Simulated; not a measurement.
**Cl on Al(111): change of the work function**

How does Cl on the fcc site change the work function of Al(111) as the layer fills?

Method: plane-wave DFT, PBE, built-in PAW (set soft_1); PAW set soft_1.

This is a report of a sequence of runs, with most program output left out.

## Step 1: The starting structure

The cell holds 4 atoms: 4 Al. Its edges and angles: a = 2.864 Å, b = 2.864 Å, c = 25.015 Å, α = 90.0°, β = 90.0°, γ = 60.0°. Vacuum lies along c.

## Step 2: The clean slab

The bare slab comes first, as the zero from which every change is counted. The two lowest layers are held at bulk places and the upper ones relax. The dipole correction removes the false field that a one-sided slab makes across the periodic vacuum, so each face gets a flat vacuum level of its own.

input.yaml reads:

```yaml
crystal:
  lattice:
    - [2.8637824638, 0.0, 0.0]
    - [1.4318912319, 2.4801083646, 0.0]
    - [0.0, 0.0, 25.0148057707]
  atoms:
    - { symbol: Al, position: [0.0, 0.0, 0.3597869231] }
    - { symbol: Al, position: [0.3333333333, 0.3333333333, 0.4532623077] }
    - { symbol: Al, position: [0.6666666667, 0.6666666667, 0.5467376923] }
    - { symbol: Al, position: [0.0, 0.0, 0.6402130769] }
kpoints:
  mp_grid: { grid: [12, 12, 1] }
hamiltonian:
  xc: pbe
  pseudopotentials: { kind: paw, paw: { folder: soft_1 } }
scf:
  occupations: { method: fermi_dirac, width: 0.1 }
  convergence: { dr2_threshold: 1.0e-08 }
efield:
  axis: 3
  dipole_correction: true
  ramp_position: 0.97
  ramp_width: 0.06
relax:
  f_tol: 0.02
  max_steps: 60
  constraints: [{ sites: [0, 1] }]
output:
  write_potential: true
  write_density: true
  volumetric_format: npy
```

Launch:

```console
dft run input.yaml --threads 2 --pin off --max-ram 4096MiB --backend cpu --events-out ev --progress --plain --runs-dir out
```

Elapsed: 5.3 s, on 2 threads of Arm Neoverse V1, shared host; peak memory 0.35 GiB.

Relaxation path:

```csv
step,energy less that of the first step (eV),largest force component (eV/Å)
1,0.0000,0.1323
2,-0.0032,0.0571
3,-0.0034,0.0025
```

Forces are held to the 6 operations that the run works with; a distortion that breaks them can't arise in this run.

The atoms that moved most (Å):

```csv
atom,dx,dy,dz,length
Al4,0.000,0.000,-0.058,0.058
Al3,0.000,0.000,-0.053,0.053
```

The relaxed structure:

```xyz
4
Lattice="2.8638 0.0000 0.0000 1.4319 2.4801 0.0000 0.0000 0.0000 25.0148" Properties=species:S:1:pos:R:3
Al    0.0000    0.0000    9.0000
Al    1.4319    0.8267   11.3383
Al    2.8638    1.6534   13.6235
Al    0.0000    0.0000   15.9566
```

Numbers from this step:

```yaml
energy_at_zero_smearing: -2149.2535 eV
work_function_upper_face: 4.020 eV
dipole_along_the_normal: -6.18e-5 e·Å
```

Running mean over 2.338 Å of the planar mean; the ramp of the sawtooth is left out. The electron's electrostatic potential energy less the Fermi level by z:

z (Å), electron's electrostatic potential energy less the Fermi level (eV) and a bar from the least value:
```
      3.5       4.02 ##############################
      4.0       4.02 ##############################
      4.5       4.02 ##############################
      5.0       4.01 ##############################
      5.5       3.99 ##############################
      6.0       3.92 ##############################
      6.5       3.69 #############################
      7.0       2.91 ##########################
      7.5       1.04 ###################
      8.0      -1.00 ############
      8.5      -2.98 #####
      9.0      -3.91 #
      9.5      -4.06 #
     10.0      -4.08 #
     10.5      -4.11 #
     11.0      -4.11 #
     11.5      -4.16 
     12.0      -4.28 
     12.5      -4.28 
     13.0      -4.27 
     13.5      -4.15 
     14.0      -4.12 #
     14.5      -4.12 #
     15.0      -4.10 #
     15.5      -4.07 #
     16.0      -3.88 #
     16.5      -2.83 #####
     17.0      -0.82 ############
     17.5       1.23 ####################
     18.0       3.02 ##########################
     18.5       3.72 #############################
     19.0       3.93 ##############################
     19.5       3.99 ##############################
     20.0       4.01 ##############################
     20.5       4.02 ##############################
     21.0       4.02 ##############################
     21.5       4.02 ##############################
```

The relaxation took 3 steps and lowered the energy by 0.0034 eV; the largest force on the free atoms ends at 0.0025 eV/Å.

The work function of the upper face is 4.02 eV.

## Step 3: The covered slab, k-mesh 4×4×1, coverage 0.111 ML

System of this step: Cl/Al(111). The cell holds 37 atoms: 36 Al and 1 Cl. Its edges and angles: a = 8.591 Å, b = 8.591 Å, c = 26.551 Å, α = 90.0°, β = 90.0°, γ = 60.0°. Vacuum lies along c.

The clean slab as it ended is repeated in the plane and the adsorbate is set on one face; the cell's size fixes the coverage, and the k-mesh shrinks with it to keep the sampling density about even. Adsorbate and upper layers relax, since the dipole depends on the height.

input.yaml reads:

```yaml
crystal:
  lattice:
    - [8.5913473915, 0.0, 0.0]
    - [4.2956736957, 7.4403250937, 0.0]
    - [0.0, 0.0, 26.5509398453]
  atoms:
    - { symbol: Al, position: [0.0, 0.0, 0.3389710516] }
    - { symbol: Al, position: [0.1111111111, 0.1111111111, 0.4270383141] }
    - { symbol: Al, position: [0.2222222222, 0.2222222222, 0.5131070514] }
    - { symbol: Al, position: [0.0, 0.0, 0.6009796634] }
    - { symbol: Al, position: [0.0, 0.3333333333, 0.3389710516] }
    - { symbol: Al, position: [0.1111111111, 0.4444444444, 0.4270383141] }
    - { symbol: Al, position: [0.2222222222, 0.5555555556, 0.5131070514] }
    - { symbol: Al, position: [0.0, 0.3333333333, 0.6009796634] }
[... 25 atom lines left out ...]
    - { symbol: Al, position: [0.7777777778, 0.7777777778, 0.4270383141] }
    - { symbol: Al, position: [0.8888888889, 0.8888888889, 0.5131070514] }
    - { symbol: Al, position: [0.6666666667, 0.6666666667, 0.6009796634] }
    - { symbol: Cl, position: [0.1111111111, 0.1111111111, 0.6610289484] }
kpoints:
  mp_grid: { grid: [4, 4, 1] }
hamiltonian:
  xc: pbe
  pseudopotentials: { kind: paw, paw: { folder: soft_1 } }
scf:
  occupations: { method: fermi_dirac, width: 0.1 }
  convergence: { dr2_threshold: 1.0e-08 }
efield:
  axis: 3
  dipole_correction: true
  ramp_position: 0.97
  ramp_width: 0.06
relax:
  f_tol: 0.02
  max_steps: 60
  constraints:
    - { sites: [0, 1, 4, 5, 8, 9, 12, 13, 16, 17, 20, 21, 24, 25, 28, 29, 32, 33] }
output:
  write_potential: true
  write_density: true
  volumetric_format: npy
```

It took 3.1 min on 2 threads; peak memory 2 GiB.

This run has no spin polarisation although its electron count is odd.

Step by step:

```csv
step,energy less that of the first step (eV),largest force component (eV/Å)
1,0.0000,3.1443
2,-0.4395,1.6508
3,-0.6290,0.6900
4,-0.6776,0.0979
5,-0.6820,0.0286
6,-0.6823,0.0025
```

Forces are held to the 6 operations that the run works with; a distortion that breaks them can't arise in this run.

The atoms that moved most (Å):

```csv
atom,dx,dy,dz,length
Cl37,0.000,0.000,0.429,0.429
Al16,0.055,-0.032,0.011,0.064
Al4,-0.055,-0.032,0.011,0.064
Al8,0.000,0.063,0.011,0.064
Al24,0.000,-0.006,-0.031,0.032
Al32,-0.005,0.003,-0.031,0.032
Al20,0.005,0.003,-0.031,0.032
Al11,0.000,0.019,0.019,0.027
```

Final coordinates:

```xyz
37
Lattice="8.5913 0.0000 0.0000 4.2957 7.4403 0.0000 0.0000 0.0000 26.5509" Properties=species:S:1:pos:R:3
Al    0.0000    0.0000    9.0000
Al    1.4319    0.8267   11.3383
Al    2.8469    1.6437   13.6428
Al   -0.0549   -0.0317   15.9681
Al    1.4319    2.4801    9.0000
Al    2.8638    3.3068   11.3383
Al    4.2895    4.1371   13.6194
Al    1.4319    2.5435   15.9681
Al    2.8638    4.9602    9.0000
Al    4.2957    5.7869   11.3383
Al    5.7276    6.6331   13.6428
Al    2.8596    4.9627   15.9633
Al    2.8638    0.0000    9.0000
Al    4.2957    0.8267   11.3383
Al    5.7276    1.6463   13.6194
Al    2.9187   -0.0317   15.9681
Al    4.2957    2.4801    9.0000
Al    5.7276    3.3068   11.3383
Al    7.1656    4.1371   13.6194
Al    4.3005    2.4829   15.9253
Al    5.7276    4.9602    9.0000
Al    7.1595    5.7869   11.3383
Al    8.5904    6.6142   13.6079
Al    5.7276    4.9546   15.9253
Al    5.7276    0.0000    9.0000
Al    7.1595    0.8267   11.3383
Al    8.6082    1.6437   13.6428
Al    5.7276   -0.0049   15.9633
Al    7.1595    2.4801    9.0000
Al    8.5913    3.3068   11.3383
Al   10.0232    4.1324   13.6079
Al    7.1546    2.4829   15.9253
Al    8.5913    4.9602    9.0000
Al   10.0232    5.7869   11.3383
Al   11.4561    6.6142   13.6079
Al    8.5956    4.9627   15.9633
Cl    1.4319    0.8267   17.9795
```

This step gave:

```
energy at zero smearing        : -20424.6174 eV
work function, upper face      : 4.269 eV
work function, lower face      : 3.990 eV
dipole along the normal        : -0.09856 e·Å
step between the vacuum levels : 0.2790 eV
```

Running mean over 2.338 Å of the planar mean; the ramp of the sawtooth is left out. Electron's electrostatic potential energy less the Fermi level against z:

```csv
z (Å),electron's electrostatic potential energy less the Fermi level (eV)
3.5,3.99
4.0,3.99
4.5,3.99
5.0,3.98
5.5,3.96
6.0,3.89
6.5,3.66
7.0,2.88
7.5,1.02
8.0,-1.01
8.5,-2.98
9.0,-3.92
9.5,-4.07
10.0,-4.09
10.5,-4.11
11.0,-4.12
11.5,-4.16
12.0,-4.29
12.5,-4.28
13.0,-4.28
13.5,-4.17
14.0,-4.15
14.5,-4.15
15.0,-4.14
15.5,-4.14
16.0,-3.99
16.5,-3.14
17.0,-1.45
17.5,0.395
18.0,2.20
18.5,3.02
19.0,3.55
19.5,3.98
20.0,4.21
20.5,4.26
21.0,4.27
21.5,4.27
22.0,4.27
22.5,4.27
23.0,4.27
```

The relaxation took 6 steps and lowered the energy by 0.68 eV; the largest force on the free atoms ends at 0.0025 eV/Å.

The covered face has 4.27 eV, +0.25 eV against the clean one; the bare back face has moved by -0.03 eV, a measure of how thin the slab is.

## Step 4: Adsorbate added, k-mesh 6×6×1, coverage 0.25 ML

System of this step: Cl/Al(111). The cell holds 17 atoms: 16 Al and 1 Cl. Cell: a = 5.728 Å, b = 5.728 Å, c = 26.551 Å, α = 90.0°, β = 90.0°, γ = 60.0°. Vacuum lies along c.

Another coverage, to see how the dipoles act on each other as their distance changes.

input.yaml reads:

```yaml
crystal:
  lattice:
    - [5.7275649276, 0.0, 0.0]
    - [2.8637824638, 4.9602167292, 0.0]
    - [0.0, 0.0, 26.5509398453]
  atoms:
    - { symbol: Al, position: [0.0, 0.0, 0.3389710516] }
    - { symbol: Al, position: [0.1666666667, 0.1666666667, 0.4270383141] }
    - { symbol: Al, position: [0.3333333333, 0.3333333333, 0.5131070514] }
    - { symbol: Al, position: [0.0, 0.0, 0.6009796634] }
    - { symbol: Al, position: [0.0, 0.5, 0.3389710516] }
    - { symbol: Al, position: [0.1666666667, 0.6666666667, 0.4270383141] }
    - { symbol: Al, position: [0.3333333333, 0.8333333333, 0.5131070514] }
    - { symbol: Al, position: [0.0, 0.5, 0.6009796634] }
    - { symbol: Al, position: [0.5, 0.0, 0.3389710516] }
    - { symbol: Al, position: [0.6666666667, 0.1666666667, 0.4270383141] }
    - { symbol: Al, position: [0.8333333333, 0.3333333333, 0.5131070514] }
    - { symbol: Al, position: [0.5, 0.0, 0.6009796634] }
    - { symbol: Al, position: [0.5, 0.5, 0.3389710516] }
    - { symbol: Al, position: [0.6666666667, 0.6666666667, 0.4270383141] }
    - { symbol: Al, position: [0.8333333333, 0.8333333333, 0.5131070514] }
    - { symbol: Al, position: [0.5, 0.5, 0.6009796634] }
    - { symbol: Cl, position: [0.1666666667, 0.1666666667, 0.6610289484] }
kpoints:
  mp_grid: { grid: [6, 6, 1] }
hamiltonian:
  xc: pbe
  pseudopotentials: { kind: paw, paw: { folder: soft_1 } }
scf:
  occupations: { method: fermi_dirac, width: 0.1 }
  convergence: { dr2_threshold: 1.0e-08 }
efield:
  axis: 3
  dipole_correction: true
  ramp_position: 0.97
  ramp_width: 0.06
relax:
  f_tol: 0.02
  max_steps: 60
  constraints: [{ sites: [0, 1, 4, 5, 8, 9, 12, 13] }]
output:
  dos: { projected: true, e_range: [-8, 4] }
  write_potential: true
  write_density: true
  volumetric_format: npy
  elf: true
```

It took 75 s on 2 threads; peak memory 0.87 GiB.

The steps of the relaxation:

```csv
step,energy less that of the first step (eV),largest force component (eV/Å)
1,0.0000,3.1388
2,-0.4473,1.6116
3,-0.6511,0.5624
4,-0.6829,0.1831
5,-0.6875,0.0425
6,-0.6875,0.0238
7,-0.6879,0.0013
```

Forces are held to the 6 operations that the run works with; a distortion that breaks them can't arise in this run.

The atoms that moved most (Å):

```csv
atom,dx,dy,dz,length
Cl17,0.000,0.000,0.446,0.446
Al16,0.000,0.000,-0.067,0.067
Al4,-0.036,-0.021,0.019,0.046
Al8,0.000,0.042,0.019,0.046
Al12,0.036,-0.021,0.019,0.046
Al15,0.000,0.000,-0.045,0.045
Al11,0.016,-0.009,0.019,0.026
Al3,-0.016,-0.009,0.019,0.026
```

Final coordinates:

```cif
data_structure
_symmetry_space_group_name_H-M 'P 1'
_symmetry_Int_Tables_number 1
_cell_length_a 5.7276
_cell_length_b 5.7276
_cell_length_c 26.5509
_cell_angle_alpha 90.000
_cell_angle_beta 90.000
_cell_angle_gamma 60.000
_cell_volume 754.31
loop_
_atom_site_label
_atom_site_type_symbol
_atom_site_fract_x
_atom_site_fract_y
_atom_site_fract_z
_atom_site_occupancy
Al1 Al 0.00000 0.00000 0.33897 1
Al2 Al 0.16667 0.16667 0.42704 1
Al3 Al 0.33148 0.33148 0.51381 1
Al4 Al 0.99580 0.99580 0.60169 1
Al5 Al 0.00000 0.50000 0.33897 1
Al6 Al 0.16667 0.66667 0.42704 1
Al7 Al 0.33148 0.83704 0.51381 1
Al8 Al 0.99580 0.50840 0.60169 1
Al9 Al 0.50000 0.00000 0.33897 1
Al10 Al 0.66667 0.16667 0.42704 1
Al11 Al 0.83704 0.33148 0.51381 1
Al12 Al 0.50840 0.99580 0.60169 1
Al13 Al 0.50000 0.50000 0.33897 1
Al14 Al 0.66667 0.66667 0.42704 1
Al15 Al 0.83333 0.83333 0.51140 1
Al16 Al 0.50000 0.50000 0.59846 1
Cl17 Cl 0.16667 0.16667 0.67781 1
```

This step gave:

```
energy at zero smearing        : -9678.3067 eV
work function, upper face      : 4.565 eV
work function, lower face      : 3.982 eV
dipole along the normal        : -0.09162 e·Å
step between the vacuum levels : 0.5836 eV
```

The density of states has structure finer than the step of the table below, so its rows give means over 0.25 eV, whole bins alone (the curve runs from -8 to 1.98 eV). Peaks (eV: height): -4.690: 11.6, -2.890: 13.7, -2.500: 11.9, -0.420: 11.7, 0.240: 12.8, 0.810: 12.5, 1.110: 16.5.

Table of density of states by energy, zero at the Fermi level; means over each step:

```csv
energy (eV),density of states (states/eV a cell)
-7.75,5.15
-7.50,4.25
-7.25,3.28
-7.00,3.02
-6.75,4.11
-6.50,5.01
-6.25,6.35
-6.00,3.93
-5.75,4.06
-5.50,6.63
-5.25,7.08
-5.00,6.48
-4.75,7.53
-4.50,8.40
-4.25,4.85
-4.00,5.40
-3.75,7.75
-3.50,4.17
-3.25,7.74
-3.00,7.26
-2.75,4.51
-2.50,7.60
-2.25,7.23
-2.00,6.45
-1.75,5.49
-1.50,5.16
-1.25,7.17
-1.00,7.39
-0.75,4.27
-0.50,8.34
-0.25,6.95
0.00,7.15
0.25,8.24
0.50,6.03
0.75,7.69
1.00,9.60
1.25,7.13
1.50,6.51
1.75,7.77
```

Projected DOS per atom over height of the atomic layer and energy from the Fermi level. Layers: Al4 Al4 Al4 Al4 Cl from below.

Values in states/eV, 22 rows by 5 columns, each cell a mean:
```
0.44 0.40 0.39 0.45 0.15
0.46 0.38 0.39 0.41 0.15
0.51 0.46 0.43 0.49 0.17
0.48 0.37 0.35 0.45 0.15
0.45 0.34 0.34 0.43 0.17
0.51 0.40 0.38 0.40 0.15
0.40 0.41 0.39 0.36 0.19
0.40 0.32 0.33 0.33 0.22
0.43 0.30 0.30 0.36 0.25
0.44 0.40 0.41 0.43 0.33
0.33 0.42 0.41 0.32 0.33
0.41 0.31 0.34 0.33 0.69
0.40 0.35 0.34 0.31 0.84
0.26 0.25 0.21 0.19 1.44
0.36 0.37 0.41 0.31 2.60
0.30 0.28 0.29 0.39 1.86
0.30 0.25 0.25 0.34 1.30
0.23 0.24 0.25 0.24 0.61
0.29 0.35 0.35 0.35 0.45
0.19 0.20 0.20 0.21 0.24
0.18 0.24 0.24 0.20 0.14
0.24 0.29 0.28 0.26 0.13
```
Columns: height of the atomic layer (Å) from 9 to 18.0 (not evenly spaced); rows upwards: energy from the Fermi level (eV) from -7.96 to 1.95.

ELF in the ca plane at fractional y = 0.167, with atoms of Al and Cl within 0.2 Å of it. It is the smooth field of the valence electrons, not physical close to the nuclei.

Values, 8 rows by 16 columns, each cell a mean:
```
0.53 0.50 0.58 0.50 0.51 0.59 0.63 0.50 0.32 0.48 0.22 0.02 0.00 0.00 0.00 0.00
0.58 0.55 0.38 0.56 0.58 0.47 0.52 0.71 0.22 0.04 0.02 0.00 0.00 0.00 0.00 0.00
0.53 0.50 0.15 0.55 0.55 0.32 0.39 0.71 0.33 0.01 0.00 0.00 0.00 0.00 0.00 0.00
0.58 0.55 0.35 0.57 0.58 0.46 0.51 0.71 0.23 0.03 0.02 0.00 0.00 0.00 0.00 0.00
0.53 0.50 0.58 0.50 0.51 0.59 0.63 0.51 0.30 0.44 0.20 0.02 0.00 0.00 0.00 0.00
0.59 0.54 0.38 0.56 0.61 0.47 0.54 0.39 0.72 0.83 0.51 0.06 0.00 0.00 0.00 0.00
0.54 0.48 0.16 0.54 0.59 0.32 0.38 0.32 0.69 0.65 0.64 0.09 0.00 0.00 0.00 0.00
0.58 0.54 0.35 0.56 0.61 0.46 0.53 0.38 0.73 0.83 0.53 0.07 0.00 0.00 0.00 0.00
```
Columns run along c (16.0 Å, from fractional 0.34 to 0.94 of the cell), rows up along a (5.7 Å). Atoms in or near the plane, at fractional coordinates: Al at (0.43, 0.17), Al at (0.43, 0.67), Cl at (0.68, 0.17).

Valence density in the ca plane at fractional y = 0.167, with atoms of Al and Cl within 0.2 Å of it. It is the smooth field of the valence electrons, not physical close to the nuclei.

Ten steps, logarithmic in the rise over the least value, from '0' (0.0 e/Å³) to '9' (1.6 e/Å³), each cell a mean:
```
55555555555555555555555555432000000000000000
55555555555555555555544333210000000000000000
55555555555555555555543221100000000000000000
55555544555555544555543210000000000000000000
55555433555555544455543210000000000000000000
55555434555555544455543210000000000000000000
55555555555555555555543211000000000000000000
55555555555555555555544322110000000000000000
55555555555555555555554444321000000000000000
55555555555555555555555677642100000000000000
55555555555555555555557899864200000000000000
55555434555555544455558999985210000000000000
55555433555555544455568998985310000000000000
55555544555555544555557999975210000000000000
55555555555555555555556788753100000000000000
```
Columns run along c (16.0 Å, from fractional 0.34 to 0.94 of the cell), rows up along a (5.7 Å). Atoms in or near the plane, at fractional coordinates: Al at (0.43, 0.17), Al at (0.43, 0.67), Cl at (0.68, 0.17).

Electrostatic potential energy in the ca plane at fractional y = 0.167, with atoms of Al and Cl within 0.2 Å of it. With pseudopotentials it is smooth inside the atoms' cores, unlike the true potential.

Ten even steps from '0' (-17 eV) to '9' (5 eV), each cell a mean:
```
13678767787411367631257888999999999999999999
13678766787411367631257899999999999999999999
45776312477644577754568999999999999999999999
77773142157777788877788999999999999999999999
88861498137888888888889999999999999999999999
78862286147877888877889999999999999999999999
56775111267766778765678999999999999999999999
24677645677522477642368899999999999999999999
13678777787411367531257899999999999999999999
24677545677522467643467766899999999999999999
66775111267755678766677300279999999999999999
78862276147877888887774000048999999999999999
88861498137888889888773000038999999999999999
77773042157777788877776000059999999999999999
45776312577644578754567633589999999999999999
```
Columns run along c (16.0 Å, from fractional 0.34 to 0.94 of the cell; values clipped at the 3rd and 97th percentile), rows up along a (5.7 Å). Atoms in or near the plane, at fractional coordinates: Al at (0.43, 0.17), Al at (0.43, 0.67), Cl at (0.68, 0.17).

The relaxation took 7 steps and lowered the energy by 0.69 eV; the largest force on the free atoms ends at 0.0013 eV/Å.

By hand: a sheet of dipoles makes a step −p/(ε₀A) in the electron's potential. With e/ε₀ = 180.95 V·Å, p = -0.09162 e·Å and A = 28.41 Å², that is −180.95 × (-0.09162) / 28.41 = +0.584 eV, and the two vacuum levels of the run differ by +0.584 eV.

The covered face has 4.57 eV, +0.55 eV against the clean one; the bare back face has moved by -0.04 eV, a measure of how thin the slab is.

(Part 1 of 2 ends here.)

[Logs are printed without paths, hosts, clocks, repeated set-up lines and the standing remarks that a program may print on its own settings, such as how far it seeks lower states.]

[Hosts, paths, dates, database ids (printed as entryN), source tags and the programs' standing remarks are cut or masked in the printed files.]

[Maps of the electrostatic potential energy from the program leave out the sawtooth potential of an applied field or a dipole correction, so their vacuum need not be flat; planar profiles and work functions include it.]

[The density of states shown here was stored with 400 of the rows of the run's finer table, so its peaks can read low, often by over a quarter, or be missed, and its means over a window can be off by a tenth or more.]
